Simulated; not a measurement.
# Transmission past a defect: armchair BN nanoribbon (N = 5, H edges), Al in place of one B, part 3 of 4

What does the defect do to the conductance?

DFT PBE, plane waves, PAW; relaxation of a wire's period (the session's first sound run).

So far. Step 2 (The relaxed wire): The cell's length comes to 4.390 Å with spin left out. Step 3 (The perfect wire): At the computed energy nearest the Fermi level there are 0 channels a spin; the gap is 4.44 eV.

**4. Relaxing the junction**

This step: DFT PBE, plane waves, PAW; relaxation of a junction in a wire, ends held.

System of this step: armchair BN nanoribbon (N = 5, H edges), Al in place of one B. The cell holds 98 atoms: 34 B, 35 N, 28 H and 1 Al. Cell: a = 14.015 Å, b = 7.000 Å, c = 30.733 Å, α = 90.0°, β = 90.0°, γ = 90.0°. Regions: held atoms, 56 atoms (20 B, 20 N and 16 H); free atoms, 42 atoms (14 B, 15 N, 12 H and 1 Al). Vacuum lies along a and b. The structure's axis is c.

42 atoms at the defect are free to relax, while 56 stay where the perfect wire has them, so that the ends still repeat as a lead. The cutoff is set under the files' recommended one to save time.

Contents of input.yaml:

```yaml
crystal:
  lattice:
    - [14.015, 0.0, 0.0]
    - [0.0, 7.0, 0.0]
    - [0.0, 0.0, 30.733340329]
  atoms:
    - { symbol: B, position: [0.321700862, 0.5, 0.000501232] }
    - { symbol: B, position: [0.5, 0.5, 0.000196638] }
    - { symbol: B, position: [0.678299138, 0.5, 0.000501232] }
    - { symbol: "N", position: [0.324008076, 0.5, 0.046598562] }
    - { symbol: "N", position: [0.5, 0.5, 0.047693579] }
    - { symbol: "N", position: [0.675991924, 0.5, 0.046598562] }
    - { symbol: H, position: [0.261133892, 0.5, 0.062950106] }
    - { symbol: H, position: [0.738866108, 0.5, 0.062950106] }
    - { symbol: B, position: [0.410654166, 0.5, 0.071652696] }
    - { symbol: B, position: [0.589345834, 0.5, 0.071652696] }
    - { symbol: "N", position: [0.410131338, 0.5, 0.119157909] }
    - { symbol: "N", position: [0.589868662, 0.5, 0.119157909] }
    - { symbol: H, position: [0.245255947, 0.5, 0.125440691] }
    - { symbol: H, position: [0.754744053, 0.5, 0.125440691] }
    - { symbol: B, position: [0.321700862, 0.5, 0.143358375] }
    - { symbol: B, position: [0.5, 0.5, 0.143053781] }
    - { symbol: B, position: [0.678299138, 0.5, 0.143358375] }
    - { symbol: "N", position: [0.324008076, 0.5, 0.189455705] }
    - { symbol: "N", position: [0.5, 0.5, 0.190550722] }
    - { symbol: "N", position: [0.675991924, 0.5, 0.189455705] }
    - { symbol: H, position: [0.261133892, 0.5, 0.205807249] }
    - { symbol: H, position: [0.738866108, 0.5, 0.205807249] }
    - { symbol: B, position: [0.410654166, 0.5, 0.214509839] }
    - { symbol: B, position: [0.589345834, 0.5, 0.214509839] }
    - { symbol: "N", position: [0.410131338, 0.5, 0.262015052] }
    - { symbol: "N", position: [0.589868662, 0.5, 0.262015052] }
    - { symbol: H, position: [0.245255947, 0.5, 0.268297834] }
    - { symbol: H, position: [0.754744053, 0.5, 0.268297834] }
    - { symbol: B, position: [0.321700862, 0.5, 0.286215518] }
    - { symbol: B, position: [0.5, 0.5, 0.285910924] }
    - { symbol: B, position: [0.678299138, 0.5, 0.286215518] }
    - { symbol: "N", position: [0.324008076, 0.5, 0.332312847] }
    - { symbol: "N", position: [0.5, 0.5, 0.333407865] }
    - { symbol: "N", position: [0.675991924, 0.5, 0.332312847] }
    - { symbol: H, position: [0.261133892, 0.5, 0.348664392] }
    - { symbol: H, position: [0.738866108, 0.5, 0.348664392] }
    - { symbol: B, position: [0.410654166, 0.5, 0.357366982] }
    - { symbol: B, position: [0.589345834, 0.5, 0.357366982] }
    - { symbol: "N", position: [0.410131338, 0.5, 0.404872195] }
    - { symbol: "N", position: [0.589868662, 0.5, 0.404872195] }
    - { symbol: H, position: [0.245255947, 0.5, 0.411154977] }
    - { symbol: H, position: [0.754744053, 0.5, 0.411154977] }
    - { symbol: B, position: [0.321700862, 0.5, 0.429072661] }
    - { symbol: Al, position: [0.5, 0.571428571, 0.428768067], spin: 0.3 }
    - { symbol: B, position: [0.678299138, 0.5, 0.429072661] }
    - { symbol: "N", position: [0.324008076, 0.5, 0.47516999] }
    - { symbol: "N", position: [0.5, 0.5, 0.476265008] }
    - { symbol: "N", position: [0.675991924, 0.5, 0.47516999] }
    - { symbol: H, position: [0.261133892, 0.5, 0.491521535] }
    - { symbol: H, position: [0.738866108, 0.5, 0.491521535] }
    - { symbol: B, position: [0.410654166, 0.5, 0.500224125] }
    - { symbol: B, position: [0.589345834, 0.5, 0.500224125] }
    - { symbol: "N", position: [0.410131338, 0.5, 0.547729338] }
    - { symbol: "N", position: [0.589868662, 0.5, 0.547729338] }
    - { symbol: H, position: [0.245255947, 0.5, 0.55401212] }
    - { symbol: H, position: [0.754744053, 0.5, 0.55401212] }
    - { symbol: B, position: [0.321700862, 0.5, 0.571929804] }
    - { symbol: B, position: [0.5, 0.5, 0.57162521] }
    - { symbol: B, position: [0.678299138, 0.5, 0.571929804] }
    - { symbol: "N", position: [0.324008076, 0.5, 0.618027133] }
    - { symbol: "N", position: [0.5, 0.5, 0.619122151] }
    - { symbol: "N", position: [0.675991924, 0.5, 0.618027133] }
    - { symbol: H, position: [0.261133892, 0.5, 0.634378677] }
    - { symbol: H, position: [0.738866108, 0.5, 0.634378677] }
    - { symbol: B, position: [0.410654166, 0.5, 0.643081268] }
    - { symbol: B, position: [0.589345834, 0.5, 0.643081268] }
    - { symbol: "N", position: [0.410131338, 0.5, 0.69058648] }
    - { symbol: "N", position: [0.589868662, 0.5, 0.69058648] }
    - { symbol: H, position: [0.245255947, 0.5, 0.696869263] }
    - { symbol: H, position: [0.754744053, 0.5, 0.696869263] }
    - { symbol: B, position: [0.321700862, 0.5, 0.714786946] }
    - { symbol: B, position: [0.5, 0.5, 0.714482353] }
    - { symbol: B, position: [0.678299138, 0.5, 0.714786946] }
    - { symbol: "N", position: [0.324008076, 0.5, 0.760884276] }
    - { symbol: "N", position: [0.5, 0.5, 0.761979293] }
    - { symbol: "N", position: [0.675991924, 0.5, 0.760884276] }
    - { symbol: H, position: [0.261133892, 0.5, 0.77723582] }
    - { symbol: H, position: [0.738866108, 0.5, 0.77723582] }
    - { symbol: B, position: [0.410654166, 0.5, 0.785938411] }
    - { symbol: B, position: [0.589345834, 0.5, 0.785938411] }
    - { symbol: "N", position: [0.410131338, 0.5, 0.833443623] }
    - { symbol: "N", position: [0.589868662, 0.5, 0.833443623] }
    - { symbol: H, position: [0.245255947, 0.5, 0.839726406] }
    - { symbol: H, position: [0.754744053, 0.5, 0.839726406] }
    - { symbol: B, position: [0.321700862, 0.5, 0.857644089] }
    - { symbol: B, position: [0.5, 0.5, 0.857339496] }
    - { symbol: B, position: [0.678299138, 0.5, 0.857644089] }
    - { symbol: "N", position: [0.324008076, 0.5, 0.903741419] }
    - { symbol: "N", position: [0.5, 0.5, 0.904836436] }
    - { symbol: "N", position: [0.675991924, 0.5, 0.903741419] }
    - { symbol: H, position: [0.261133892, 0.5, 0.920092963] }
    - { symbol: H, position: [0.738866108, 0.5, 0.920092963] }
    - { symbol: B, position: [0.410654166, 0.5, 0.928795553] }
    - { symbol: B, position: [0.589345834, 0.5, 0.928795553] }
    - { symbol: "N", position: [0.410131338, 0.5, 0.976300766] }
    - { symbol: "N", position: [0.589868662, 0.5, 0.976300766] }
    - { symbol: H, position: [0.245255947, 0.5, 0.982583549] }
    - { symbol: H, position: [0.754744053, 0.5, 0.982583549] }
magnetization:
  spin_polarized: true
kpoints:
  mp_grid: { grid: [1, 1, 1] }
scf:
  occupations: { method: fermi_dirac, width: 0.1 }
hamiltonian:
  xc: pbe
relax:
  constraints:
    - { sites: [0, 1, 2, 3, 4, 5, 6, 7, 8, 9, 10, 11, 12, 13, 14, 15, 16, 17, 18, 19, 20, 21, 22, 23, 24, 25, 26, 27, 70, 71, 72, 73, 74, 75, 76, 77, 78, 79, 80, 81, 82, 83, 84, 85, 86, 87, 88, 89, 90, 91, 92, 93, 94, 95, 96, 97] }
  f_tol: 0.06
  max_steps: 35
basis:
  ecutwfc: "350 eV"
```

On the command line:

```bash
$ dft run input.yaml --threads 4 --pin off --max-ram 16384MiB --backend cpu --events-out ev --progress --plain --runs-dir out
```

Numbers of over 12 decimals in the logs are rounded to 6 here.

The log of the run:

```text
[...]
Crystal: 98 atoms, lattice volume = 3015.094 Å³
Basis set: ecut = 350 eV, 44835 PW (Γ), exchange–correlation on 180×90×384 points (8 copies of the dense FFT grid, shifted against one another)
Bands: 253, of which v1, the nominal top of the filled ones, is band 154 counted from 1 (153 counted from 0)
Symmetry: 2 space group operations
[...]
k-points: 1
[...]
Starting moments: Σ|m| = 0.3 μB on 1 of 98 sites
[...]
SCF iter   1: F=—  HF=-19877.710054 eV  |F-HF|=—  |Δ(HF+E_count)|=         —  Δρ=4.22e-2 (↑4.21e-2 ↓4.22e-2)  dr2=2.33e2  dr2_m=5.56e-3  M=0.000 μB ∫|m|=0.034 μB  β_m=0.30  ethr=3.10e-3  ⟨swp⟩=7.0  Hψ=2554  notcnv=0  defer=80
[...]
spin=Collinear: Resta preconditioning applied to the charge; magnetization (m = ρ↑ − ρ↓) channel mixes plain (no charge-response kernel on spin).
SCF iter   2: F=—  HF=-19813.022228 eV  |F-HF|=—  |Δ(HF+E_count)|=    6.47e1  Δρ=2.01e-2 (↑2.01e-2 ↓2.01e-2)  dr2=4.83e1  dr2_m=2.68e-3  M=0.000 μB ∫|m|=0.035 μB  β_m=0.30  ethr=3.10e-3  ⟨swp⟩=4.0  Hψ=1150  notcnv=0  defer=186
[...]
SCF iter   6: F=—  HF=-19795.149880 eV  |F-HF|=—  |Δ(HF+E_count)|=   1.73e-3  Δρ=3.43e-4 (↑3.43e-4 ↓3.41e-4)  dr2=8.16e-3  dr2_m=1.70e-4  M=0.000 μB ∫|m|=0.016 μB  β_m=0.30  ethr=2.16e-5  ⟨swp⟩=2.0  Hψ=674  notcnv=0  defer=158
[...]
spin-set hold released at iteration 6 (site moments contracting): the magnetisation degrees of freedom join the quasi-Newton model from the next iteration; the mixer history was flushed
SCF iter   7: F=—  HF=-19795.150964 eV  |F-HF|=—  |Δ(HF+E_count)|=   1.08e-3  Δρ=2.37e-4 (↑2.37e-4 ↓2.37e-4)  dr2=3.44e-3  dr2_m=9.18e-5  M=0.000 μB ∫|m|=0.012 μB  β_m=0.57  ethr=2.65e-6  ⟨swp⟩=3.0  Hψ=588  notcnv=0  defer=158
[...]
SCF iter  11: F=-19795.152915 eV  HF=-19795.152915 eV  |F-HF|=1.75e-7  |Δ(HF+E_count)|=   1.27e-6  Δρ=2.64e-6 (↑2.64e-6 ↓2.41e-6)  dr2=8.42e-8  dr2_m=1.44e-7  M=0.000 μB ∫|m|=0.001 μB  ethr=3.35e-10  ⟨swp⟩=2.0  Hψ=822  notcnv=0
WARN: the starting moments were not kept: the SCF closed with an absolute magnetisation of 5.2e-4 μB, where they sum to 0.3 μB in size (1 site). That is at most 0.1 of that sum. Measured as dr2_m measures the in/out step, that magnetisation stands 3.0e-8 eV from none, at or under the dr2_threshold of 9.0e-5 eV: it is no larger than a step whose dr2_m would equal this threshold. The system may hold no moment; this SCF [...]
SCF 1 converged in 11 iterations: F = -19795.152915 eV  dr2 = 8.42e-8
[...]
relax step   1: F+E_penalty+E_count = -19795.15291540 eV  Δ(F+E_penalty+E_count) = +0.000e0 eV  max|allowed force component| = 1.108e1 eV/Å  Δτ_max = 0.0000 Å  (11 SCF iters, dr2 threshold 9.00e-5 eV, accepted)
[...]
Starting moments: Σ|m| = 0.3 μB on 1 of 98 sites; this step starts from the density that it was given
[...]
SCF iter   6: F=-19797.760172 eV  HF=-19797.760177 eV  |F-HF|=4.91e-6  |Δ(HF+E_count)|=   1.71e-5  Δρ=1.18e-5 (↑1.18e-5 ↓1.17e-5)  dr2=1.37e-5  dr2_m=8.82e-9  M=0.000 μB ∫|m|=0.000 μB  ethr=2.07e-8  ⟨swp⟩=3.0  Hψ=1126  notcnv=0
the starting moments were not kept: the SCF closed with an absolute magnetisation of 1.4e-4 μB, where they sum to 0.3 μB in size (1 site). That is at most 0.1 of that sum. Measured as dr2_m measures the in/out step, that magnetisation stands 2.3e-9 eV from none, at or under the dr2_threshold of 1.0e-4 eV: it is no larger than a step whose dr2_m would equal this threshold.
SCF 2 converged in 6 iterations: F = -19797.760172 eV  dr2 = 1.37e-5
[...]
relax step   2: F+E_penalty+E_count = -19797.76017206 eV  Δ(F+E_penalty+E_count) = -2.607e0 eV  max|allowed force component| = 5.152e0 eV/Å  Δτ_max = 0.1359 Å  (6 SCF iters, dr2 threshold 1.00e-4 eV, accepted)
[...]
SCF iter   6: F=-19798.877841 eV  HF=-19798.877840 eV  |F-HF|=1.87e-6  |Δ(HF+E_count)|=   2.72e-5  Δρ=1.03e-5 (↑1.03e-5 ↓1.03e-5)  dr2=9.00e-6  dr2_m=7.66e-9  M=-0.000 μB ∫|m|=0.000 μB  ethr=2.35e-8  ⟨swp⟩=3.0  Hψ=1122  notcnv=0
[...]
SCF 3 converged in 6 iterations: F = -19798.877841 eV  dr2 = 9.00e-6
[...]
relax step   3: F+E_penalty+E_count = -19798.87784140 eV  Δ(F+E_penalty+E_count) = -1.118e0 eV  max|allowed force component| = 5.579e-1 eV/Å  Δτ_max = 0.1918 Å  (6 SCF iters, dr2 threshold 1.00e-4 eV, accepted)
[... from here on, the SCF cycles and remarks between the steps are left out ...]
relax step   4: F+E_penalty+E_count = -19798.95152351 eV  Δ(F+E_penalty+E_count) = -7.368e-2 eV  max|allowed force component| = 4.812e-1 eV/Å  Δτ_max = 0.1191 Å  (6 SCF iters, dr2 threshold 1.95e-5 eV, accepted)
relax step   5: F+E_penalty+E_count = -19799.00197417 eV  Δ(F+E_penalty+E_count) = -5.045e-2 eV  max|allowed force component| = 2.211e-1 eV/Å  Δτ_max = 0.2000 Å  (7 SCF iters, dr2 threshold 1.45e-5 eV, accepted)
relax step   6: F+E_penalty+E_count = -19799.03229918 eV  Δ(F+E_penalty+E_count) = -3.033e-2 eV  max|allowed force component| = 1.397e-1 eV/Å  Δτ_max = 0.1945 Å  (6 SCF iters, dr2 threshold 1.03e-5 eV, accepted)
relax step   7: F+E_penalty+E_count = -19799.04302665 eV  Δ(F+E_penalty+E_count) = -1.073e-2 eV  max|allowed force component| = 2.745e-1 eV/Å  Δτ_max = 0.1945 Å  (7 SCF iters, dr2 threshold 4.12e-6 eV, accepted)
relax step   8: F+E_penalty+E_count = -19799.06535639 eV  Δ(F+E_penalty+E_count) = -2.233e-2 eV  max|allowed force component| = 1.326e-1 eV/Å  Δτ_max = 0.1119 Å  (6 SCF iters, dr2 threshold 3.01e-5 eV, accepted)
relax step   9: F+E_penalty+E_count = -19799.08676025 eV  Δ(F+E_penalty+E_count) = -2.140e-2 eV  max|allowed force component| = 1.580e-1 eV/Å  Δτ_max = 0.1151 Å  (7 SCF iters, dr2 threshold 4.10e-6 eV, accepted)
relax step  10: F+E_penalty+E_count = -19799.10764879 eV  Δ(F+E_penalty+E_count) = -2.089e-2 eV  max|allowed force component| = 1.649e-1 eV/Å  Δτ_max = 0.1943 Å  (8 SCF iters, dr2 threshold 5.82e-6 eV, accepted)
relax step  11: F+E_penalty+E_count = -19799.11502772 eV  Δ(F+E_penalty+E_count) = -7.379e-3 eV  max|allowed force component| = 9.484e-2 eV/Å  Δτ_max = 0.1399 Å  (6 SCF iters, dr2 threshold 2.72e-5 eV, accepted)
relax step  12: F+E_penalty+E_count = -19799.11901212 eV  Δ(F+E_penalty+E_count) = -3.984e-3 eV  max|allowed force component| = 4.943e-2 eV/Å  Δτ_max = 0.0408 Å  (7 SCF iters, accepted)
[...]
atom  22  H      0.01692051    -0.00214834     0.01203309
  atom  23  B      0.10097913    -0.16110149    -0.00411578
  atom  24  B     -0.10097913    -0.16110149    -0.00411578
  atom  25  N      0.33136519     0.28324110     0.10886567
  atom  26  N     -0.33136519     0.28324110     0.10886567
  atom  27  H     -0.29164185    -0.11269331    -0.32985273
  atom  28  H      0.29164185    -0.11269331    -0.32985273
  atom  29  B      0.01293266    -0.01124194    -0.02404904
  atom  30  B      0.00000000    -0.02053472    -0.00047250
  atom  31  B     -0.01293266    -0.01124194    -0.02404904
  atom  32  N     -0.01187272     0.00172423     0.04658266
  atom  33  N      0.00000000     0.01452166    -0.00255955
  atom  34  N      0.01187272     0.00172423     0.04658266
  atom  35  H     -0.00153435     0.00082147    -0.00267536
  atom  36  H      0.00153435     0.00082147    -0.00267536
  atom  37  B      0.00465532    -0.00493582    -0.01246249
  atom  38  B     -0.00465532    -0.00493582    -0.01246249
  atom  39  N     -0.00236059    -0.00710504    -0.00716537
  atom  40  N      0.00236059    -0.00710504    -0.00716537
[...]
atom  87  B     -0.01092192     0.00086155    -0.00555801
  atom  88  N      0.01384236     0.00008166    -0.00334726
  atom  89  N      0.00000000    -0.00053204     0.00254517
  atom  90  N     -0.01384236     0.00008166    -0.00334726
  atom  91  H     -0.01694709    -0.00014181     0.01262663
  atom  92  H      0.01694709    -0.00014181     0.01262663
  atom  93  B      0.00416993     0.00005345     0.00135825
  atom  94  B     -0.00416993     0.00005345     0.00135825
  atom  95  N      0.00678887     0.00001101     0.00190718
  atom  96  N     -0.00678887     0.00001101     0.00190718
  atom  97  H     -0.01395182    -0.00000232    -0.00604772
  atom  98  H      0.01395182    -0.00000232    -0.00604772
  max |Σ_I F_I| component: 9.84e-4 eV/Å
--- Relaxed structure (14 steps of the walk, 14 accepted, 0 SCFs on fresh bases) ---
  F+E_penalty+E_count = -19799.12316082 eV   max|allowed force component| = 4.658e-2 eV/Å
  atoms:
    - { symbol: B, position: [0.321701, 0.5, 0.000501232] }
    - { symbol: B, position: [0.5, 0.5, 0.000196638] }
    - { symbol: B, position: [0.678299138, 0.5, 0.000501232] }
    - { symbol: N, position: [0.324008, 0.5, 0.046599] }
    - { symbol: N, position: [0.5, 0.5, 0.047693579] }
    - { symbol: N, position: [0.675991924, 0.5, 0.046599] }
    - { symbol: H, position: [0.261133892, 0.5, 0.062950106] }
    - { symbol: H, position: [0.738866108, 0.5, 0.062950106] }
    - { symbol: B, position: [0.410654, 0.5, 0.071652696] }
    - { symbol: B, position: [0.589345834, 0.5, 0.071652696] }
    - { symbol: N, position: [0.410131338, 0.5, 0.119158] }
    - { symbol: N, position: [0.589868662, 0.5, 0.119158] }
    - { symbol: H, position: [0.245255947, 0.5, 0.125440691] }
    - { symbol: H, position: [0.754744053, 0.5, 0.125440691] }
    - { symbol: B, position: [0.321701, 0.5, 0.143358] }
    - { symbol: B, position: [0.5, 0.5, 0.143054] }
    - { symbol: B, position: [0.678299138, 0.5, 0.143358] }
    - { symbol: N, position: [0.324008, 0.5, 0.189455705] }
    - { symbol: N, position: [0.5, 0.5, 0.190551] }
    - { symbol: N, position: [0.675991924, 0.5, 0.189455705] }
    - { symbol: H, position: [0.261133892, 0.5, 0.205807249] }
    - { symbol: H, position: [0.738866108, 0.5, 0.205807249] }
    - { symbol: B, position: [0.410654, 0.5, 0.214510] }
    - { symbol: B, position: [0.589345834, 0.5, 0.214510] }
    - { symbol: N, position: [0.410131338, 0.5, 0.262015052] }
    - { symbol: N, position: [0.589868662, 0.5, 0.262015052] }
    - { symbol: H, position: [0.245255947, 0.5, 0.268298] }
    - { symbol: H, position: [0.754744053, 0.5, 0.268298] }
    - { symbol: B, position: [0.321237, 0.508575, 0.285357] }
    - { symbol: B, position: [0.5, 0.518530, 0.286349] }
    - { symbol: B, position: [0.678763, 0.508575, 0.285357] }
    - { symbol: N, position: [0.321819, 0.534284, 0.330700] }
    - { symbol: N, position: [0.5, 0.559468, 0.333671] }
    - { symbol: N, position: [0.678181, 0.534284, 0.330700] }
    - { symbol: H, position: [0.258491, 0.544477, 0.346597] }
    - { symbol: H, position: [0.741509, 0.544477, 0.346597] }
    - { symbol: B, position: [0.405429, 0.575893, 0.355649] }
    - { symbol: B, position: [0.594571, 0.575893, 0.355649] }
    - { symbol: N, position: [0.392346, 0.631044, 0.400678] }
    - { symbol: N, position: [0.607654, 0.631044, 0.400678] }
    - { symbol: H, position: [0.232279, 0.588090, 0.416976] }
    - { symbol: H, position: [0.767721, 0.588090, 0.416976] }
    - { symbol: B, position: [0.312345, 0.618357, 0.430115] }
    - { symbol: Al, position: [0.5, 0.678149, 0.427999] }
    - { symbol: B, position: [0.687655, 0.618357, 0.430115] }
    - { symbol: N, position: [0.324255, 0.635330, 0.476695] }
    - { symbol: N, position: [0.5, 0.687045, 0.484961] }
    - { symbol: N, position: [0.675745, 0.635330, 0.476695] }
    - { symbol: H, position: [0.262428, 0.616036, 0.493544] }
    - { symbol: H, position: [0.737572, 0.616036, 0.493544] }
    - { symbol: B, position: [0.409300, 0.644210, 0.504360] }
    - { symbol: B, position: [0.590700, 0.644210, 0.504360] }
    - { symbol: N, position: [0.408569, 0.600997, 0.550729] }
    - { symbol: N, position: [0.591431, 0.600997, 0.550729] }
    - { symbol: H, position: [0.244036, 0.581896, 0.556019] }
    - { symbol: H, position: [0.755964, 0.581896, 0.556019] }
    - { symbol: B, position: [0.320386, 0.572128, 0.574035] }
    - { symbol: B, position: [0.5, 0.583996, 0.573658] }
    - { symbol: B, position: [0.679614, 0.572128, 0.574035] }
    - { symbol: N, position: [0.323379, 0.534347, 0.619206] }
    - { symbol: N, position: [0.5, 0.545079, 0.620198] }
    - { symbol: N, position: [0.676621, 0.534347, 0.619206] }
    - { symbol: H, position: [0.261034, 0.518581, 0.635586] }
    - { symbol: H, position: [0.738966, 0.518581, 0.635586] }
    - { symbol: B, position: [0.410609, 0.525881, 0.643707] }
    - { symbol: B, position: [0.589391, 0.525881, 0.643707] }
    - { symbol: N, position: [0.410190, 0.503132, 0.690769] }
    - { symbol: N, position: [0.589810, 0.503132, 0.690769] }
    - { symbol: H, position: [0.245144, 0.498947, 0.696951] }
    - { symbol: H, position: [0.754856, 0.498947, 0.696951] }
    - { symbol: B, position: [0.321701, 0.5, 0.714787] }
    - { symbol: B, position: [0.5, 0.5, 0.714482353] }
    - { symbol: B, position: [0.678299138, 0.5, 0.714787] }
    - { symbol: N, position: [0.324008, 0.5, 0.760884276] }
    - { symbol: N, position: [0.5, 0.5, 0.761979] }
    - { symbol: N, position: [0.675991924, 0.5, 0.760884276] }
    - { symbol: H, position: [0.261133892, 0.5, 0.77723582] }
    - { symbol: H, position: [0.738866108, 0.5, 0.77723582] }
    - { symbol: B, position: [0.410654, 0.5, 0.785938] }
    - { symbol: B, position: [0.589345834, 0.5, 0.785938] }
    - { symbol: N, position: [0.410131338, 0.5, 0.833443623] }
    - { symbol: N, position: [0.589868662, 0.5, 0.833443623] }
    - { symbol: H, position: [0.245255947, 0.5, 0.839726] }
    - { symbol: H, position: [0.754744053, 0.5, 0.839726] }
    - { symbol: B, position: [0.321701, 0.5, 0.857644089] }
    - { symbol: B, position: [0.5, 0.5, 0.857339496] }
    - { symbol: B, position: [0.678299138, 0.5, 0.857644089] }
    - { symbol: N, position: [0.324008, 0.5, 0.903741419] }
    - { symbol: N, position: [0.5, 0.5, 0.904836] }
    - { symbol: N, position: [0.675991924, 0.5, 0.903741419] }
    - { symbol: H, position: [0.261133892, 0.5, 0.920093] }
    - { symbol: H, position: [0.738866108, 0.5, 0.920093] }
    - { symbol: B, position: [0.410654, 0.5, 0.928796] }
    - { symbol: B, position: [0.589345834, 0.5, 0.928796] }
    - { symbol: N, position: [0.410131338, 0.5, 0.976300766] }
    - { symbol: N, position: [0.589868662, 0.5, 0.976300766] }
    - { symbol: H, position: [0.245255947, 0.5, 0.982584] }
    - { symbol: H, position: [0.754744053, 0.5, 0.982584] }
[key lines of the parts left out:]
SCF converged after 7 iterations
Magnetization: -0.0000 μB (154.0000 up, 154.0000 down)
Free energy (F): -19799.123161 eV
Fermi energy:    -1.337337 eV
```

It took 5.8 min on 4 threads of Arm Neoverse V1, shared host; peak memory 3.4 GiB.

(Continued in part 4 of 4.)

[Logs are printed without paths, hosts, clocks, repeated set-up lines and the standing remarks that a program may print on its own settings, such as how far it seeks lower states.]

[Hosts, paths, dates, database ids (printed as entryN), source tags and the programs' standing remarks are cut or masked in the printed files.]
